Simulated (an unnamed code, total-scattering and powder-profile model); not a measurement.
# Cell from a noisy scan: Sc2TiSiPb

Simulated profile: kinematic lines, pseudo-Voigt shape with a Gaussian part from the instrument and a Lorentzian part 0.9λ/(D cos θ) + 4ε tan θ from the sample; no absorption or asymmetry.

Set-up: Cu Kα1 X-rays, λ = 1.5406 Å; 5° to 55° in steps of 0.02°; instrument width H² = U tan²θ + V tan θ + W with U = 0.00766, V = -0.00432, W = 0.01 deg²; strongest peak 30000 counts, Poisson noise, background 5 % of it at low angle. The phase is pure Sc2TiSiPb. The structure is made up (other elements in a known structure type) and was relaxed with DFT (r2SCAN) in that symmetry; it need not be stable. Peaks picked from the smoothed scan:

| 2θ (°) | height | FWHM (°) |
| --- | --- | --- |
| 13.925 | 57.2 | 0.184 |
| 21.419 | 63.1 | 0.190 |
| 28.065 | 26.7 | 0.181 |
| 28.769 | 27.3 | 0.164 |
| 29.289 | 46.6 | 0.193 |
| 32.093 | 100.0 | 0.192 |
| 40.624 | 45.0 | 0.201 |
| 41.131 | 40.8 | 0.192 |
| 42.652 | 13.5 | 0.189 |
| 43.634 | 13.8 | 0.191 |
| 46.834 | 16.6 | 0.200 |
| 50.535 | 19.1 | 0.204 |
| 51.291 | 19.0 | 0.189 |
| 52.259 | 12.7 | 0.191 |
| 54.677 | 7.0 | 0.193 |

Picked widths are read at half the prominence, so those of peaks with close neighbours or at the end of the range are artefacts.

**Task.** Index the well-separated peaks and refine the cell.

On tetragonal axes (1/d² = (h² + k²)/a² + l²/c²) the peaks free of neighbours at other d are 13.925° = 002, 21.419° = 101, 28.065° = 004, 28.769° = 110, 29.289° = 103, 32.093° = 112, 42.652° = 006, 43.634° = 202, 46.834° = 211, 50.535° = 204, 51.291° = 213, 52.259° = 116, 54.677° = 107. Least squares on the picked positions gives a = 4.3854 Å, c = 12.7082 Å, r.m.s. 0.0019° in 2θ. The other picked peaks are weak, overlap or lie at the end of the range, and are left out of the fit.

The simulation used a = 4.3852 Å, c = 12.7087 Å in I4mm, with crystallites of 60 nm; 16 lines above 0.2 % of the strongest lie in the range and 15 maxima were picked. The fitted edges miss the true ones by up to 0.0004 Å.

All indices obey h+k+l=2n, so the lattice is body-centred (I). The space group sets no further condition on zones or rows. Absences alone leave I4, I-4, I4/m, I422, I4mm, I-4m2, I-42m and I4/mmm; intensities must choose among them.

Run time: 2.5 min on 4 threads of Arm Neoverse V2, shared host (unnamed code, cell relaxation, r2SCAN, Sc2TiSiPb, 5 atoms, k-mesh 8×8×8, cutoff 500 eV).

[A formula made up here can match a known compound.]
